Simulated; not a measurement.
# Relaxing random alloy of the zinc-blende InAs-InSb line, x = 0.25 (64 atoms)

Wanted: the relaxed structure of random alloy of the zinc-blende InAs-InSb line, x = 0.25 (64 atoms) and its electronic structure.

Main program and level: unnamed code; Kohn-Sham DFT, PBE, PAW (set soft_2), plane waves.

## Step 1: Starting point

The cell holds 64 atoms: 32 In, 24 As and 8 Sb. Its edges and angles: a = 12.600 Å, b = 12.600 Å, c = 12.600 Å, α = 90.0°, β = 90.0°, γ = 90.0°. It derives from InAs (zinc-blende InAs-InSb) and InSb, repeated 2×2×2. Zinc-blende InAs-InSb: 64 atoms, 8 of 32 As sites given to Sb at random, cell and internal coordinates interpolated linearly between the end members (Vegard's rule); not relaxed, displaced by a Gaussian of 0.02 Å. Lattice constants are starting values near those of PBE.

Before any run, some limits are plain. The host structure and its lattice constant were typed by rule, without a check against the phase diagram. Only the Γ point is sampled in the main run, in a cell whose shortest periodic width is 13 Å. Spin–orbit coupling is left out, which matters for the levels of the heavy elements.

## Step 2: Single point at the start

The forces at the start show how far the geometry lies from a minimum of this functional.

Contents of input.yaml:

```yaml
crystal:
  lattice:
    - [12.6, 0.0, 0.0]
    - [0.0, 12.6, 0.0]
    - [0.0, 0.0, 12.6]
  atoms:
    - { symbol: In, position: [0.00258, 0.99903, 0.99916] }
    - { symbol: As, position: [0.1233, 0.12637, 0.12135] }
    - { symbol: In, position: [0.00277, 0.24879, 0.25051] }
    - { symbol: As, position: [0.1246, 0.37732, 0.37173] }
    - { symbol: In, position: [0.24949, 0.99939, 0.2518] }
    - { symbol: As, position: [0.37325, 0.12473, 0.37361] }
    - { symbol: In, position: [0.25007, 0.25093, 0.99825] }
    - { symbol: As, position: [0.37682, 0.37643, 0.1258] }
    - { symbol: In, position: [0.00143, 0.99891, 0.4998] }
    - { symbol: Sb, position: [0.12351, 0.12457, 0.62584] }
    - { symbol: In, position: [0.9989, 0.24937, 0.74891] }
    - { symbol: As, position: [0.12366, 0.37393, 0.87498] }
    - { symbol: In, position: [0.24823, 0.00037, 0.75263] }
    - { symbol: As, position: [0.37618, 0.1247, 0.87359] }
    - { symbol: In, position: [0.24881, 0.25269, 0.50008] }
    - { symbol: As, position: [0.37399, 0.3753, 0.62833] }
    - { symbol: In, position: [0.00019, 0.50098, 0.00048] }
    - { symbol: As, position: [0.12444, 0.62319, 0.12445] }
    - { symbol: In, position: [0.99967, 0.75093, 0.25133] }
    - { symbol: Sb, position: [0.12648, 0.87545, 0.3764] }
    - { symbol: In, position: [0.2488, 0.50199, 0.25081] }
    - { symbol: As, position: [0.37453, 0.62578, 0.37488] }
    - { symbol: In, position: [0.2518, 0.75241, 0.00347] }
    - { symbol: As, position: [0.37278, 0.87271, 0.1242] }
    - { symbol: In, position: [0.00025, 0.50139, 0.5005] }
    - { symbol: Sb, position: [0.12179, 0.62451, 0.62631] }
    - { symbol: In, position: [0.00037, 0.75121, 0.74965] }
    - { symbol: Sb, position: [0.12468, 0.8753, 0.87565] }
    - { symbol: In, position: [0.25031, 0.50019, 0.74894] }
    - { symbol: As, position: [0.3756, 0.62519, 0.87679] }
    - { symbol: In, position: [0.2519, 0.75029, 0.4994] }
    - { symbol: Sb, position: [0.37399, 0.87567, 0.62512] }
    - { symbol: In, position: [0.49945, 7.0e-05, 0.99902] }
    - { symbol: As, position: [0.62611, 0.12429, 0.12694] }
    - { symbol: In, position: [0.50064, 0.25094, 0.24826] }
    - { symbol: As, position: [0.62527, 0.37618, 0.37349] }
    - { symbol: In, position: [0.74958, 5.0e-05, 0.24782] }
    - { symbol: As, position: [0.8755, 0.12634, 0.37364] }
    - { symbol: In, position: [0.75056, 0.24792, 0.99994] }
    - { symbol: As, position: [0.87244, 0.37678, 0.12565] }
    - { symbol: In, position: [0.49996, 0.99877, 0.50202] }
    - { symbol: As, position: [0.62812, 0.12205, 0.62696] }
    - { symbol: In, position: [0.50258, 0.25054, 0.7481] }
    - { symbol: As, position: [0.62637, 0.37471, 0.87404] }
    - { symbol: In, position: [0.74805, 0.00087, 0.75126] }
    - { symbol: As, position: [0.87401, 0.12583, 0.87318] }
    - { symbol: In, position: [0.75127, 0.25007, 0.4997] }
    - { symbol: As, position: [0.87484, 0.37638, 0.62619] }
    - { symbol: In, position: [0.50084, 0.50022, 0.00012] }
    - { symbol: As, position: [0.62598, 0.62537, 0.12608] }
    - { symbol: In, position: [0.49951, 0.74614, 0.25165] }
    - { symbol: As, position: [0.62847, 0.8757, 0.37484] }
    - { symbol: In, position: [0.74978, 0.49981, 0.25003] }
    - { symbol: Sb, position: [0.87322, 0.62418, 0.37342] }
    - { symbol: In, position: [0.75039, 0.74953, 0.00079] }
    - { symbol: As, position: [0.87472, 0.87657, 0.12534] }
    - { symbol: In, position: [0.50348, 0.49699, 0.49897] }
    - { symbol: Sb, position: [0.62643, 0.62901, 0.62461] }
    - { symbol: In, position: [0.50007, 0.74964, 0.75211] }
    - { symbol: Sb, position: [0.62454, 0.87608, 0.87449] }
    - { symbol: In, position: [0.74798, 0.5005, 0.7508] }
    - { symbol: As, position: [0.87705, 0.62482, 0.87402] }
    - { symbol: In, position: [0.75089, 0.75038, 0.50045] }
    - { symbol: As, position: [0.87488, 0.87684, 0.62559] }
kpoints:
  mp_grid: { grid: [1, 1, 1] }
hamiltonian:
  xc: pbe
scf:
  occupations: { method: fermi_dirac, width: 0.025 }
output:
  forces: true
```

Run with:

```sh
dft run input.yaml --threads 4 --pin off --max-ram 8192MiB --backend cpu --events-out ev --progress --plain --runs-dir out
```

Numbers of over 12 decimals in the logs are rounded to 6 here.

Log:

```text
Engine: dft, aarch64-unknown-linux-gnu
Pseudopotentials: kind: paw
Pseudopotential: In, paw, valence charge 13, recommended cutoff 420 eV (normal), In.paw
Pseudopotential: As, paw, valence charge 15, recommended cutoff 420 eV (normal), As.paw
Pseudopotential: Sb, paw, valence charge 15, recommended cutoff 420 eV (normal), Sb.paw
[... 5 lines on functional and potentials left out ...]
Crystal: 64 atoms, lattice volume = 2000.376 Å³
Basis set: ecut = 420 eV, 39127 PW (Γ), exchange–correlation on 180×180×180 points (8 copies of the dense FFT grid, shifted against one another)
Bands: 512, of which v1, the nominal top of the filled ones, is band 448 counted from 1 (447 counted from 0)
Symmetry: 1 space group operations
Space group: P1 (ITA 1), of the structure as read, at distance tolerance 1.3e-4 Å
k-points: 1
[... 7 lines on functional and potentials left out ...]
Initial density: superposition of atomic densities (neutral atoms: chi_scale 0, normalization atom), corrected by the library's trained network
Initial wavefunctions: pseudopotential atomic-orbital guess
Functional: x = pbe(κ = 0.804, μ = 0.219515), c = pbe(β = 0.066725)
SCF iter   1: F=—  HF=-347561.068642 eV  |F-HF|=—  |Δ(HF+E_count)|=         —  Δρ=1.33e-3  dr2=7.64e-2  ethr=1.77e-3  ⟨swp⟩=6.0  Hψ=1987  notcnv=0  defer=8
preconditioner: auto → LDOS  [insulator: Δε(μ)=0.544 eV  Ē_g=12.922 eV  σ=0.025 eV  W_gap=0.51  n_scr=460 (ndim 8)  ℏωp=19.9 eV  f_vac=0.126  D(μ)=50.49/eV (n_scr^D=340)  ε∞_Penn≈3.4  β→1.0]
SCF iter   2: F=—  HF=-347561.043338 eV  |F-HF|=—  |Δ(HF+E_count)|=   2.53e-2  Δρ=6.32e-4  dr2=9.01e-3  ethr=8.52e-6  ⟨swp⟩=2.0  Hψ=937  notcnv=0  defer=53
SCF iter   3: F=—  HF=-347561.044273 eV  |F-HF|=—  |Δ(HF+E_count)|=   9.35e-4  Δρ=3.44e-4  dr2=3.31e-3  ethr=1.01e-6  ⟨swp⟩=2.0  Hψ=903  notcnv=0  defer=53
SCF iter   4: F=—  HF=-347561.043574 eV  |F-HF|=—  |Δ(HF+E_count)|=   6.99e-4  Δρ=1.15e-4  dr2=6.10e-4  ethr=3.69e-7  ⟨swp⟩=2.0  Hψ=748  notcnv=0  defer=53
SCF iter   5: F=—  HF=-347561.043439 eV  |F-HF|=—  |Δ(HF+E_count)|=   1.34e-4  Δρ=5.00e-5  dr2=1.87e-4  ethr=6.80e-8  ⟨swp⟩=2.0  Hψ=788  notcnv=0  defer=53
SCF iter   6: F=—  HF=-347561.043424 eV  |F-HF|=—  |Δ(HF+E_count)|=   1.52e-5  Δρ=2.49e-5  dr2=5.24e-5  ethr=2.08e-8  ⟨swp⟩=2.0  Hψ=908  notcnv=0  defer=53
SCF iter   7: F=—  HF=-347561.044103 eV  |F-HF|=—  |Δ(HF+E_count)|=   6.79e-4  Δρ=1.02e-5  dr2=6.16e-6  ethr=5.85e-9  ⟨swp⟩=2.0  Hψ=747  notcnv=0  defer=53
SCF iter   8: F=—  HF=-347561.044102 eV  |F-HF|=—  |Δ(HF+E_count)|=   4.25e-7  Δρ=4.02e-6  dr2=9.80e-7  ethr=6.87e-10  ⟨swp⟩=2.0  Hψ=907  notcnv=0  defer=53
SCF iter   9: F=—  HF=-347561.044103 eV  |F-HF|=—  |Δ(HF+E_count)|=   1.90e-7  Δρ=1.63e-6  dr2=3.09e-7  ethr=1.09e-10  ⟨swp⟩=2.0  Hψ=908  notcnv=0  defer=53
SCF iter  10: F=—  HF=-347561.044103 eV  |F-HF|=—  |Δ(HF+E_count)|=   3.14e-8  Δρ=9.85e-7  dr2=1.32e-7  ethr=1.12e-11  ⟨swp⟩=4.0  Hψ=1513  notcnv=0
SCF iter  11: F=-347561.044103 eV  HF=-347561.044103 eV  |F-HF|=2.91e-8  |Δ(HF+E_count)|=   1.94e-8  Δρ=6.45e-7  dr2=3.43e-8  ethr=1.12e-11  ⟨swp⟩=4.0  Hψ=1433  notcnv=0
SCF 1 converged in 11 iterations: F = -347561.044103 eV  dr2 = 3.43e-8
  greatest PAW one-centre occupation: 0.999 electrons in one spin orbital (limit 2), on the As atom at site 1 (counted from 0), in its partial waves of l = 2
SCF converged after 11 iterations
Free energy (F): -347561.044103 eV
Harris-Foulkes:  -347561.044103 eV  (|F-HF|=2.91e-8)
Internal energy: -347560.950938 eV  (E = F + TS)
E sigma→0 (E₀):  -347560.997520 eV
Entropy (-TS):   -0.093165 eV (-1.456 meV/atom)
Fermi energy:    6.908443 eV
--- Per-component energies (eV) ---
  E_band       = -10215.418480
  E_kinetic    = 11895.359209
  E_local      = -107333.142696  (includes V_loc(G=0)·N_el)
  E_nonlocal   = -1440.842738
  E_hartree    = 50310.058144
  E_xc         = -9881.260593
  E_vxc        = -5826.921562  (∫ρ·V_xc dr)
  E_paw        = -213624.489214  (= ΣΔE_a)
  E_vpaw       = -8129.986283  (= ΣTr[D̂ρ^β])
  E_aug_tail   = 0.000998  (compensation charges beyond the density's cutoff)
  E_ewald      = -77486.634048
  E_smearing   = -0.093165  (= −TS)
  E_closure    = 0.000000  (closes the sum)
  Σ components = -347561.044103   (vs F -347561.044103, Δ=0.00e0)
--- Forces (eV/Å), atoms counted from 1 ---
  atom   1  In    -0.95687130     0.78577336     0.66304997
  atom   2  As     0.24175262    -0.08824213     0.24068637
  atom   3  In    -0.24372640     0.13158248    -0.17068106
  atom   4  As     0.01672002    -0.07546748     0.29426200
  atom   5  In     0.58974107     0.72403422    -0.94888272
  atom   6  As     0.22305626     0.16679173     0.13360750
  atom   7  In     0.13635939    -0.00974332     0.06546726
  atom   8  As    -0.21337605    -0.00412363    -0.09764086
  atom   9  In    -1.41106556     0.14422347     0.02128520
  atom  10  Sb     0.20713645     0.13902245    -0.13585155
  atom  11  In    -0.61607250     0.69671485     0.68023412
  atom  12  As     0.04234850     0.14351269    -0.06192601
  atom  13  In     0.76055239     0.61973840     0.38843945
  atom  14  As    -0.03323366     0.15698578     0.05495350
[...]
atom  63  In     0.22278206     1.34192030    -0.12755895
  atom  64  As    -0.04817889    -0.01675777    -0.02387409
  max |Σ_I F_I| component: 9.21e-5 eV/Å
```

Elapsed: 33 s, on 4 threads of Arm Neoverse V2, shared host; peak memory 3 GiB.

The run gave:

- free energy: -347561.0441 eV
- free energy per atom: -5430.6413 eV/atom
- SCF cycles: 11
- r.m.s. force component: 0.4097 eV/Å
- longest force: 1.419 eV/Å
- Fermi energy: 6.908 eV

The r.m.s. force component of 0.41 eV/Å sets the starting point.

Length of the force by element:

| element | coordination | atoms | mean length of the force (eV/Å) | spread | least | most |
| --- | --- | --- | --- | --- | --- | --- |
| As | all | 24 | 0.261 | 0.125 | 0.0563 | 0.586 |
| In | all | 32 | 0.826 | 0.477 | 0.0572 | 1.42 |
| Sb | all | 8 | 0.356 | 0.0987 | 0.242 | 0.546 |

## Step 3: Cell and atoms relaxed

Cell and atoms are freed together, to release stress as well as forces.

Changes to input.yaml since step 2:

```diff
@@ -15 +15,5 @@
   forces: true
+relax:
+  f_tol: 0.04
+  max_steps: 150
+  cell: {}
```

Log:

```text
[...]
Crystal: 64 atoms, lattice volume = 2000.376 Å³
Basis set: ecut = 420 eV, 39127 PW (Γ), exchange–correlation on 180×180×180 points (8 copies of the dense FFT grid, shifted against one another)
Bands: 538, of which v1, the nominal top of the filled ones, is band 448 counted from 1 (447 counted from 0)
Symmetry: 1 space group operations
[...]
k-points: 1
[...]
SCF iter   1: F=—  HF=-347561.072229 eV  |F-HF|=—  |Δ(HF+E_count)|=         —  Δρ=1.33e-3  dr2=7.69e-2  ethr=1.77e-3  ⟨swp⟩=6.0  Hψ=2086  notcnv=0  defer=31
[...]
SCF iter  11: F=-347561.044103 eV  HF=-347561.044103 eV  |F-HF|=2.99e-8  |Δ(HF+E_count)|=   2.01e-8  Δρ=6.31e-7  dr2=3.51e-8  ethr=1.12e-11  ⟨swp⟩=3.0  Hψ=1440  notcnv=0
SCF 1 converged in 11 iterations: F = -347561.044103 eV  dr2 = 3.51e-8
[...]
relax step   1: F+E_penalty+E_count = -347561.04410261 eV  Δ(F+E_penalty+E_count) = +0.000e0 eV  max|allowed force component| = 1.411e0 eV/Å  Δτ_max = 0.0000 Å  P = +1.082 GPa  Ω = 2000.376 Å³  (11 SCF iters, dr2 threshold 1.00e-7 eV, accepted)
[...]
relax step   2: F+E_penalty+E_count = -347562.91551140 eV  Δ(F+E_penalty+E_count) = -1.871e0 eV  max|allowed force component| = 3.811e-1 eV/Å  Δτ_max = 0.1949 Å  P = -0.513 GPa  Ω = 2055.096 Å³  energy of the carried Pulay correction = -1.056e-2 eV  (10 SCF iters, dr2 threshold 6.40e-6 eV, accepted)
[...]
relax step   3: F+E_penalty+E_count = -347563.17917864 eV  Δ(F+E_penalty+E_count) = -2.637e-1 eV  max|allowed force component| = 1.022e-1 eV/Å  Δτ_max = 0.0881 Å  P = -0.006 GPa  Ω = 2029.268 Å³  energy of the carried Pulay correction = -5.613e-3 eV  (8 SCF iters, dr2 threshold 6.40e-6 eV, accepted)
[...]
relax step   4: F+E_penalty+E_count = -347563.15919794 eV  Δ(F+E_penalty+E_count) = +1.998e-2 eV  max|allowed force component| = 9.044e-2 eV/Å  Δτ_max = 0.0506 Å  P = +0.018 GPa  Ω = 2026.732 Å³  energy of the carried Pulay correction = -5.123e-3 eV  (8 SCF iters, dr2 threshold 6.53e-7 eV, rejected (line search))
[...]
relax step   5: F+E_penalty+E_count = -347563.19071789 eV  Δ(F+E_penalty+E_count) = -1.154e-2 eV  max|allowed force component| = 3.434e-2 eV/Å  Δτ_max = 0.0245 Å  P = +0.001 GPa  Ω = 2028.673 Å³  energy of the carried Pulay correction = -5.498e-3 eV  (13 SCF iters, accepted)
[...]
relax step   6: F+E_penalty+E_count = -347563.19357610 eV  Δ(F+E_penalty+E_count) = -2.858e-3 eV  max|allowed force component| = 2.231e-2 eV/Å  Δτ_max = 0.0134 Å  P = +0.003 GPa  Ω = 2028.241 Å³  energy of the carried Pulay correction = -5.414e-3 eV  (11 SCF iters, accepted)
[...]
relax step   7: F+E_penalty+E_count = -347563.19836277 eV  Δ(F+E_penalty+E_count) = -4.787e-3 eV  max|allowed force component| = 2.231e-2 eV/Å  Δτ_max = 0.0000 Å  P = +0.003 GPa  Ω = 2028.241 Å³  stress off target by 2.01e-2 GPa  SCF on the basis re-selected at this cell (its energy is not comparable with the rows above)  (5 SCF iters)
basis re-selected at this cell: Δ(F+E_penalty+E_count) = -4.787e-3 eV, ΔP = -0.001 GPa vs the last step (what re-selecting the basis moved, of the pressure what is left beyond the Pulay correction that the steps carried, after the strain that the cell walked since its last selection, [...]
SCF converged after 5 iterations
Free energy (F): -347563.198363 eV
[...]
Internal energy: -347563.148260 eV  (E = F + TS)
E sigma→0 (E₀):  -347563.173311 eV
Entropy (-TS):   -0.050103 eV (-0.783 meV/atom)
Fermi energy:    6.781520 eV
[...]
--- Forces (eV/Å), atoms counted from 1 ---
  atom   1  In     0.00975749    -0.00126675    -0.00136942
  atom   2  As    -0.01172956    -0.00684668     0.00235831
  atom   3  In     0.00840781     0.00175141    -0.00178379
  atom   4  As    -0.01112290    -0.00303667     0.00946596
  atom   5  In     0.00182759     0.00367308     0.00446581
  atom   6  As    -0.00274393     0.00310288    -0.00728040
  atom   7  In     0.01514895     0.00359707    -0.00466842
  atom   8  As    -0.00184375    -0.00585294    -0.00066188
  atom   9  In     0.01548499    -0.00366607    -0.00445708
  atom  10  Sb    -0.01023175     0.00906763     0.00914756
  atom  11  In     0.01466927     0.00063408    -0.01205848
  atom  12  As    -0.01240437    -0.00355696     0.00162894
  atom  13  In     0.00676402    -0.01020233    -0.01329139
  atom  14  As    -0.00487511     0.00342063     0.00577040
[...]
atom  63  In     0.00309174     0.00111963    -0.00592431
  atom  64  As    -0.02231220     0.01219004     0.02159461
  max |Σ_I F_I| component: 6.63e-7 eV/Å
--- Stress (GPa, compression-positive) ---
        0.001380       0.006555      -0.003321
        0.006555       0.013499      -0.009536
       -0.003321      -0.009536      -0.007134
  P = ⅓ Tr σ = 0.0026 GPa (0.026 kbar)
--- Relaxed structure (6 steps of the walk, 5 accepted, 1 SCFs on fresh bases) ---
  F+E_penalty+E_count = -347563.19836277 eV   max|allowed force component| = 2.231e-2 eV/Å   (the final SCF, on the basis selected at the relaxed cell)
  cell:  # Å, volume = 2028.2407 Å³
    - [12.612316, -0.000167313, -0.076219]
    - [-0.000167313, 12.719130, -0.011136]
    - [-0.076219, -0.011136, 12.643967]
  atoms:
    - { symbol: In, position: [-0.00622679, 1.007873, 1.006564] }
    - { symbol: As, position: [0.124870, 0.130424, 0.125243] }
    - { symbol: In, position: [-0.000807979, 0.249529, 0.249416] }
    - { symbol: As, position: [0.126699, 0.373721, 0.370528] }
[...]
- { symbol: As, position: [0.871115, 0.880676, 0.625636] }
```

Wall time 3.9 min (4 threads); peak memory 3.1 GiB; 15 min of CPU time.

Relaxation path:

| step | energy less that of the first step (eV) | largest force component (eV/Å) | pressure (GPa) | volume (Å³) |
| --- | --- | --- | --- | --- |
| 1 | 0.0000 | 1.4111 | 1.08 | 2000.38 |
| 2 | -1.8714 | 0.3811 | -0.51 | 2055.10 |
| 3 | -2.1351 | 0.1022 | -0.01 | 2029.27 |
| 4 | -2.1151 | 0.0904 | 0.02 | 2026.73 |
| 5 | -2.1466 | 0.0343 | 0.00 | 2028.67 |
| 6 | -2.1495 | 0.0223 | 0.00 | 2028.24 |
| 7* | -2.1543 | 0.0223 | 0.00 | 2028.24 |

Relaxation steps marked * repeat the geometry before them on a plane-wave basis chosen anew for their cell, so energy and pressure can jump there. Relaxation step 4 was tried and not accepted.

| cell as run | before | after | change |
| --- | --- | --- | --- |
| a (Å) | 12.600 | 12.613 | +0.1 % |
| b (Å) | 12.600 | 12.719 | +0.9 % |
| c (Å) | 12.600 | 12.644 | +0.4 % |
| α (°) | 90.00 | 90.10 | +0.1 % |
| β (°) | 90.00 | 90.69 | +0.8 % |
| volume (Å³/atom) | 31.26 | 31.69 | +1.4 % |

The atoms that moved most (Å, as changes of fractional coordinates times the final cell):

| atom | dx | dy | dz | length |
| --- | --- | --- | --- | --- |
| In25 | -0.015 | -0.221 | -0.018 | 0.222 |
| In19 | 0.014 | -0.046 | -0.196 | 0.202 |
| In41 | 0.100 | 0.123 | -0.123 | 0.201 |
| In1 | -0.112 | 0.112 | 0.094 | 0.184 |
| In59 | -0.078 | -0.131 | 0.099 | 0.182 |
| In5 | 0.083 | 0.109 | -0.110 | 0.176 |
| In31 | 0.059 | -0.133 | -0.097 | 0.175 |
| In29 | 0.063 | -0.130 | 0.096 | 0.174 |

The relaxation changed the energy by -33.7 meV/atom, and atoms moved by 0.11 Å r.m.s., 0.22 Å at most.

(Part 1 of 3 ends here.)

[Logs are printed without paths, hosts, clocks, repeated set-up lines and the standing remarks that a program may print on its own settings, such as how far it seeks lower states.]

[Hosts, paths, dates, database ids (printed as entryN), source tags and the programs' standing remarks are cut or masked in the printed files.]
